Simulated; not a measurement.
**HfN (Fm-3m): a volume series of phonon spectra**

Wanted: mode Grüneisen parameters of HfN and a free-energy fit over volumes.

Main program and level: unnamed code; DFT PBEsol, scalar-relativistic, plane waves, PAW; PAW set soft_1.

This is a report of a sequence of runs, with most program output left out.

The database entry behind the starting cell differs from later determinations by our own check (about 0.3 % short), so it need not match the best structure at ambient conditions.

### Step 1. Starting point

The structure is cubic, space group Fm-3m (No. 225). The conventional cell has a = 4.512 Å, b = 4.512 Å, c = 4.512 Å, α = 90.00°, β = 90.00°, γ = 90.00°. Nearest to Hf lie 6 N at 2.26 Å. N has 6 Hf at 2.26 Å nearest. Farther neighbours and most contacts between anions are not listed.

### Step 2. Probe on a coarse mesh

A cheap single point shows whether the cell is a metal or an insulator and how far it is from rest; that sets the k-mesh and the occupations of what follows.

Contents of input.yaml:

```yaml
crystal:
  lattice:
    - [0.0, 2.256, 2.256]
    - [2.256, 0.0, 2.256]
    - [2.256, 2.256, 0.0]
  atoms:
    - { symbol: Hf, position: [0.0, 0.0, 0.0] }
    - { symbol: "N", position: [0.5, 0.5, 0.5] }
kpoints:
  mp_grid: { grid: [8, 8, 8] }
hamiltonian:
  xc: pbesol
  pseudopotentials: { kind: paw, paw: { folder: soft_1 }, xc_functional: pbe }
scf:
  occupations: { method: gaussian, width: 0.1 }
  lower_state_search: "off"
output:
  forces: true
  stress: true
  eigenvalues: true
```

Started as:

```bash
$ dft run input.yaml --threads 8 --pin off --max-ram 16384MiB --backend cpu --events-out ev --progress --plain --runs-dir out
```

Run time: 1.3 s. Hardware: 8 threads of Arm Neoverse V1, shared host; peak memory 0.3 GiB; 3.2 s of CPU time.

This run has no spin polarisation although its electron count is odd.

This step gave:

```
pressure          : -1.648 GPa
volume per atom   : 11.48 Å³/atom
gap on the k-mesh : 0 eV
```

The start is under -1.6 GPa at this level and looks like a metal on this mesh.

### Step 3. Relaxation

The vibrations must be taken about the equilibrium of this functional, not about the starting cell, so the structure is relaxed.

Edit input.yaml of step 2 so:

```diff
@@ -9,3 +9,3 @@
 kpoints:
-  mp_grid: { grid: [8, 8, 8] }
+  mp_grid: { grid: [16, 16, 16] }
 hamiltonian:
@@ -20 +20,6 @@
   eigenvalues: true
+relax:
+  adjacent_minimum: "off"
+  f_tol: 0.005
+  max_steps: 80
+  cell: { stress_tol: 0.05 }
```

Wall time 3.5 s (8 threads); peak memory 0.4 GiB.

The steps of the relaxation:

```
step  energy less that of the first step (eV)  largest force component (eV/Å)  pressure (GPa)  volume (Å³)
   1                                   0.0000                          0.0000           -1.91        22.96
   2                                  -0.0012                          0.0000            1.02        22.73
   3                                  -0.0013                          0.0000           -0.01        22.81
  4*                                  -0.0009                          0.0000           -0.03        22.81
```

Relaxation steps marked * repeat the geometry before them on a plane-wave basis chosen anew for their cell, so energy and pressure can jump there.

The run keeps the 48 symmetry operations that it works with, so distortions that break them were not tested.

```
conventional cell, symmetrised  before  after  change
                         a (Å)   4.512  4.502  -0.2 %
                         b (Å)   4.512  4.502  -0.2 %
                         c (Å)   4.512  4.502  -0.2 %
              volume (Å³/atom)   11.48  11.41  -0.7 %
```

Final coordinates:

```cif
data_structure
_symmetry_space_group_name_H-M 'P 1'
_symmetry_Int_Tables_number 1
_cell_length_a 3.1833
_cell_length_b 3.1833
_cell_length_c 3.1833
_cell_angle_alpha 60.000
_cell_angle_beta 60.000
_cell_angle_gamma 60.000
_cell_volume 22.81
loop_
_atom_site_label
_atom_site_type_symbol
_atom_site_fract_x
_atom_site_fract_y
_atom_site_fract_z
_atom_site_occupancy
Hf1 Hf 0.00000 0.00000 0.00000 1
N2 N 0.50000 0.50000 0.50000 1
```

Numbers from this step:

```yaml
pressure: -0.03134 GPa
volume_per_atom: 11.41 Å³/atom
```

The relaxation ends with a pressure of -0.03 GPa.

### Step 4. Relaxing to small residual forces and stress

The relaxation is repeated with tighter thresholds on force and stress, since phonons are sensitive to what is left; a change of mesh or smearing in the input moves the cell too.

input.yaml, the sections that differ from step 3:

```yaml
crystal:
  lattice:
    - [0.0, 2.25094645, 2.25094645]
    - [2.25094645, 0.0, 2.25094645]
    - [2.25094645, 2.25094645, 0.0]
  atoms:
    - { symbol: Hf, position: [0.0, 0.0, 0.0] }
    - { symbol: "N", position: [0.5, 0.5, 0.5] }
scf:
  occupations: { method: methfessel_paxton, width: 0.2 }
  lower_state_search: "off"
relax:
  adjacent_minimum: "off"
  f_tol: 0.001
  max_steps: 60
  cell: { stress_tol: 0.01 }
# kpoints, hamiltonian, output: as in step 3
```

It took 3.2 s on 8 threads; peak memory 0.4 GiB; 20 s of CPU time.

Little changed from the start: no atom moved by 0.005 Å and no cell edge by 0.1 %.

This step gave:

```
pressure        : -6.98e-4 GPa
volume per atom : 11.40 Å³/atom
```

The residual pressure is -7.0e-4 GPa, small enough for phonons.

### Step 5. Lattice dynamics at this volume, V/V0 1

The same q-mesh and k-mesh are kept at every volume, so that much of their error can cancel in the differences.

input.yaml, the sections that differ from step 4:

```yaml
crystal:
  lattice:
    - [0.0, 2.2508145434, 2.2508145434]
    - [2.2508145434, 0.0, 2.2508145434]
    - [2.2508145434, 2.2508145434, 0.0]
  atoms:
    - { symbol: Hf, position: [0.0, 0.0, 0.0] }
    - { symbol: "N", position: [0.5, 0.5, 0.5] }
output:
  eigenvalues: true
phonons:
  method: dfpt
  qmesh: [4, 4, 4]
  temperatures: { t_max: 1000, t_step: 50 }
  qpath:
    path:
      - [[0.0, 0.0, 0.0], [0.5, 0.0, 0.5], [0.625, 0.25, 0.625]]
      - [[0.375, 0.375, 0.75], [0.0, 0.0, 0.0], [0.5, 0.5, 0.5], [0.5, 0.25, 0.75], [0.5, 0.0, 0.5]]
    npoints: 10
# kpoints, hamiltonian, scf: as in step 4
# relax: removed
```

Run time: 4.6 min. Hardware: 8 threads; peak memory 4.9 GiB; 34 min of CPU time.

Numbers from this step:

- Γ frequencies: 0, 0, 0, 502.2, 502.2, 502.2 cm⁻¹ (negative: imaginary)
- lowest frequency on the path: 0 cm⁻¹
- zero-point energy: 0.1203 eV/cell
- point group: m-3m
- highest frequency: 545.4 cm⁻¹
- Debye temperature from the second moment: 698 K

No LO-TO term. The phonon branches at the labelled points (cm⁻¹):

```
    point  branch 1  branch 2  branch 3  branch 4  branch 5  branch 6
        Γ         0         0         0       502       502       502
  halfway       107       107       140       490       490       540
        X       147       147       167       486       514       514
  halfway       144       153       160       478       515       521
        U       135       148       159       464       519       534
jump to K       135       148       159       464       519       534
  halfway       103       121       154       485       528       545
        Γ         0         0         0       502       502       502
  halfway        98        98       152       509       531       531
        L       120       120       146       513       532       532
  halfway       124       130       159       502       503       541
        W       119       158       158       484       484       520
  halfway       134       157       162       474       514       519
        X       147       147       167       486       514       514
```

The phonon density of states has structure finer than the step of the table below, so its rows give means over 20 cm⁻¹, whole bins alone (the curve runs from 2.5 to 548 cm⁻¹). Peaks (cm⁻¹: height): 122.5: 0.0731, 157.5: 0.0921, 512.5: 0.0564, 527.5: 0.0568, 537.5: 0.0576.

Tetrahedra on 24 24 24, mean over bins of 5 cm⁻¹. Table of phonon density of states by wavenumber; means over each step:

```
wavenumber (cm⁻¹)  phonon density of states (1/cm⁻¹/cell)
               20                                  1.9e-4
               40                                  7.9e-4
               60                                 0.00196
               80                                 0.00414
              100                                  0.0108
              120                                  0.0476
              140                                  0.0373
              160                                  0.0472
              180                                  1.6e-5
              200                                       0
              220                                       0
              240                                       0
              260                                       0
              280                                       0
              300                                       0
              320                                       0
              340                                       0
              360                                       0
              380                                       0
              400                                       0
              420                                       0
              440                                       0
              460                                 0.00273
              480                                  0.0183
              500                                  0.0412
              520                                  0.0507
```

Harmonic. Thermo, by row:

```
T (K)  F_vib (meV/atom)  S (J/mol-atom/K)  C_V (J/mol-atom/K)
    0             60.15                 0                   0
   50             59.96             1.577               4.271
  100              57.9             6.431               9.652
  150             53.36             11.02               13.11
  200             46.55              15.2               15.99
  250             37.67             19.02               18.18
  300              26.9             22.48               19.75
  350             14.43             25.61               20.87
  400              0.41             28.45               21.68
  450            -15.01             31.04               22.29
  500            -31.72             33.41               22.74
  550            -49.61              35.6               23.09
  600            -68.59             37.62               23.37
  650            -88.58              39.5               23.59
  700            -109.5             41.26               23.77
  750            -131.3              42.9               23.91
  800            -153.9             44.45               24.03
  850            -177.4             45.91               24.13
  900            -201.5             47.29               24.22
  950            -226.4              48.6               24.29
 1000            -251.9             49.85               24.35
```

The modes has structure finer than the step of the table below, so its rows give means over 20 cm⁻¹, whole bins alone (the curve runs from -10 to 572 cm⁻¹). Peaks (cm⁻¹: height): Hf 121.7: 0.0591, 158.3: 0.0687; N 524.2: 0.0509.

Phonopy on the run's constants, 21x21x21 mesh, Gaussian sigma 4.2 cm⁻¹. Modes against wavenumber; means over each step; values in 1/cm⁻¹/cell:

```
wavenumber (cm⁻¹)       Hf        N
                0   1.7e-5        0
               20   1.8e-4   1.4e-5
               40   7.8e-4   5.3e-5
               60  0.00189   1.2e-4
               80  0.00397   1.9e-4
              100   0.0110   2.9e-4
              120   0.0459   5.3e-4
              140   0.0378   6.9e-4
              160   0.0454   6.9e-4
              180   5.0e-4   8.2e-6
              200        0        0
              220        0        0
              240        0        0
              260        0        0
              280        0        0
              300        0        0
              320        0        0
              340        0        0
              360        0        0
              380        0        0
              400        0        0
              420        0        0
              440        0   1.3e-6
              460   9.4e-5  0.00310
              480   5.3e-4   0.0180
              500  0.00109   0.0393
              520   6.6e-4   0.0497
              540   2.2e-4   0.0368
              560   2.6e-6   5.8e-4
```

No LO-TO term. The modes at Γ (shares of kinetic energy by element, %):

```
mode  frequency (cm⁻¹)  symmetry  Hf %  N %
   1               0.0       T1u    93    7
   2               0.0       T1u    93    7
   3               0.0       T1u    93    7
   4             502.2       T1u     7   93
   5             502.2       T1u     7   93
   6             502.2       T1u     7   93
```

Displacements in mode 5 (502.2 cm⁻¹), the largest set to 1:
```
Hf1  0.00 -0.04 -0.08
N2   0.00  0.47  1.00
```

No mode is imaginary beyond numerical noise at the solved wavevectors.

### Step 6. Single point at a scaled cell, V/V0 1.015

Symmetry fixes every atom, so a single point at the scaled cell gives the energy and pressure of this member.

input.yaml, the sections that differ from step 5:

```yaml
crystal:
  lattice:
    - [0.0, 2.26201281, 2.26201281]
    - [2.26201281, 0.0, 2.26201281]
    - [2.26201281, 2.26201281, 0.0]
  atoms:
    - { symbol: Hf, position: [0.0, 0.0, 0.0] }
    - { symbol: "N", position: [0.5, 0.5, 0.5] }
output:
  forces: true
  stress: true
  eigenvalues: true
# kpoints, hamiltonian, scf: as in step 5
# phonons: removed
```

Elapsed: 1.8 s, on 8 threads; peak memory 0.38 GiB; 6.8 s of CPU time.

Numbers from this step:

```
pressure        : -4.100 GPa
volume per atom : 11.57 Å³/atom
```

The run ends at a pressure of -4.10 GPa.

### Step 7. Phonons, V/V0 1.015

Edit input.yaml of step 6 so:

```diff
@@ -17,4 +17,11 @@
 output:
-  forces: true
-  stress: true
   eigenvalues: true
+phonons:
+  method: dfpt
+  qmesh: [4, 4, 4]
+  temperatures: { t_max: 1000, t_step: 50 }
+  qpath:
+    path:
+      - [[0.0, 0.0, 0.0], [0.5, 0.0, 0.5], [0.625, 0.25, 0.625]]
+      - [[0.375, 0.375, 0.75], [0.0, 0.0, 0.0], [0.5, 0.5, 0.5], [0.5, 0.25, 0.75], [0.5, 0.0, 0.5]]
+    npoints: 10
```

The job ended after 4.6 min (8 threads; peak memory 5 GiB).

No mode is imaginary beyond numerical noise at the solved wavevectors. The highest zone-centre mode (no LO–TO term) moved by -2.9 % for a volume change of +1.5 %.

### Step 8. Single point at a scaled cell, V/V0 0.985

The cell differs from the one that the last finished run ended in (a 3.199 → 3.167 Å, b 3.199 → 3.167 Å, c 3.199 → 3.167 Å).

input.yaml, the sections that differ from step 7:

```yaml
crystal:
  lattice:
    - [0.0, 2.2395037266, 2.2395037266]
    - [2.2395037266, 0.0, 2.2395037266]
    - [2.2395037266, 2.2395037266, 0.0]
  atoms:
    - { symbol: Hf, position: [0.0, 0.0, 0.0] }
    - { symbol: "N", position: [0.5, 0.5, 0.5] }
output:
  forces: true
  stress: true
  eigenvalues: true
# kpoints, hamiltonian, scf: as in step 7
# phonons: removed
```

Wall time 0.88 s (8 threads); peak memory 0.38 GiB.

The run ends at a pressure of 4.44 GPa.

### Step 9. Lattice dynamics at this volume, V/V0 0.985

Phonons at this volume give one point of F(V, T); meshes stay fixed along the series.

Edit input.yaml of step 8 so:

```diff
@@ -17,4 +17,11 @@
 output:
-  forces: true
-  stress: true
   eigenvalues: true
+phonons:
+  method: dfpt
+  qmesh: [4, 4, 4]
+  temperatures: { t_max: 1000, t_step: 50 }
+  qpath:
+    path:
+      - [[0.0, 0.0, 0.0], [0.5, 0.0, 0.5], [0.625, 0.25, 0.625]]
+      - [[0.375, 0.375, 0.75], [0.0, 0.0, 0.0], [0.5, 0.5, 0.5], [0.5, 0.25, 0.75], [0.5, 0.0, 0.5]]
+    npoints: 10
```

Wall time 4.6 min (8 threads); peak memory 4.9 GiB.

No mode is imaginary beyond numerical noise at the solved wavevectors. The highest zone-centre mode (no LO–TO term) moved by +2.9 % for a volume change of -1.5 %.

### Step 10. Single point at a scaled cell, V/V0 1.03

The cell differs from the one that the last finished run ended in (a 3.167 → 3.215 Å, b 3.167 → 3.215 Å, c 3.167 → 3.215 Å).

input.yaml, the sections that differ from step 9:

```yaml
crystal:
  lattice:
    - [0.0, 2.2731012853, 2.2731012853]
    - [2.2731012853, 0.0, 2.2731012853]
    - [2.2731012853, 2.2731012853, 0.0]
  atoms:
    - { symbol: Hf, position: [0.0, 0.0, 0.0] }
    - { symbol: "N", position: [0.5, 0.5, 0.5] }
output:
  forces: true
  stress: true
  eigenvalues: true
# kpoints, hamiltonian, scf: as in step 9
# phonons: removed
```

It took 0.9 s on 8 threads; peak memory 0.38 GiB.

The run ends at a pressure of -7.89 GPa.

### Step 11. Phonons, V/V0 1.03

Edit input.yaml of step 10 so:

```diff
@@ -17,4 +17,11 @@
 output:
-  forces: true
-  stress: true
   eigenvalues: true
+phonons:
+  method: dfpt
+  qmesh: [4, 4, 4]
+  temperatures: { t_max: 1000, t_step: 50 }
+  qpath:
+    path:
+      - [[0.0, 0.0, 0.0], [0.5, 0.0, 0.5], [0.625, 0.25, 0.625]]
+      - [[0.375, 0.375, 0.75], [0.0, 0.0, 0.0], [0.5, 0.5, 0.5], [0.5, 0.25, 0.75], [0.5, 0.0, 0.5]]
+    npoints: 10
```

Run time: 4.6 min. Hardware: 8 threads; peak memory 5 GiB.

No LO-TO term. Phonon branches along the path, in cm⁻¹:

```
    point  branch 1  branch 2  branch 3  branch 4  branch 5  branch 6
        Γ         0         0         0       474       474       474
  halfway       105       105       130       462       462       512
        X       142       142       160       458       486       486
  halfway       138       147       154       450       487       493
        U       128       142       151       435       492       507
jump to K       128       142       151       435       492       507
  halfway        94       118       145       456       500       518
        Γ         0         0         0       474       474       474
  halfway        92        92       145       480       503       503
        L       112       112       134       485       505       505
  halfway       116       123       150       474       476       514
        W       109       152       152       456       456       493
  halfway       127       150       156       446       487       492
        X       142       142       160       458       486       486
```

No mode is imaginary beyond numerical noise at the solved wavevectors. The highest zone-centre mode (no LO–TO term) moved by -5.7 % for a volume change of +3.0 %.

### Step 12. Single point at a scaled cell, V/V0 0.97

The cell differs from the one that the last finished run ended in (a 3.215 → 3.151 Å, b 3.215 → 3.151 Å, c 3.215 → 3.151 Å).

input.yaml, the sections that differ from step 11:

```yaml
crystal:
  lattice:
    - [0.0, 2.2280774884, 2.2280774884]
    - [2.2280774884, 0.0, 2.2280774884]
    - [2.2280774884, 2.2280774884, 0.0]
  atoms:
    - { symbol: Hf, position: [0.0, 0.0, 0.0] }
    - { symbol: "N", position: [0.5, 0.5, 0.5] }
output:
  forces: true
  stress: true
  eigenvalues: true
  write_density: true
  write_potential: true
  elf: true
  volumetric_format: npy
# kpoints, hamiltonian, scf: as in step 11
# phonons: removed
```

It took 1.1 s on 8 threads; peak memory 0.38 GiB; 6.1 s of CPU time.

The run ends at a pressure of 9.24 GPa.

[end of part 1 of 2]

[Logs are printed without paths, hosts, clocks, repeated set-up lines and the standing remarks that a program may print on its own settings, such as how far it seeks lower states.]

[Hosts, paths, dates, database ids (printed as entryN), source tags and the programs' standing remarks are cut or masked in the printed files.]

[A step with changed settings may run another functional than the one named; its input shows which.]

[Of the runs on displaced cells, only some may be shown.]
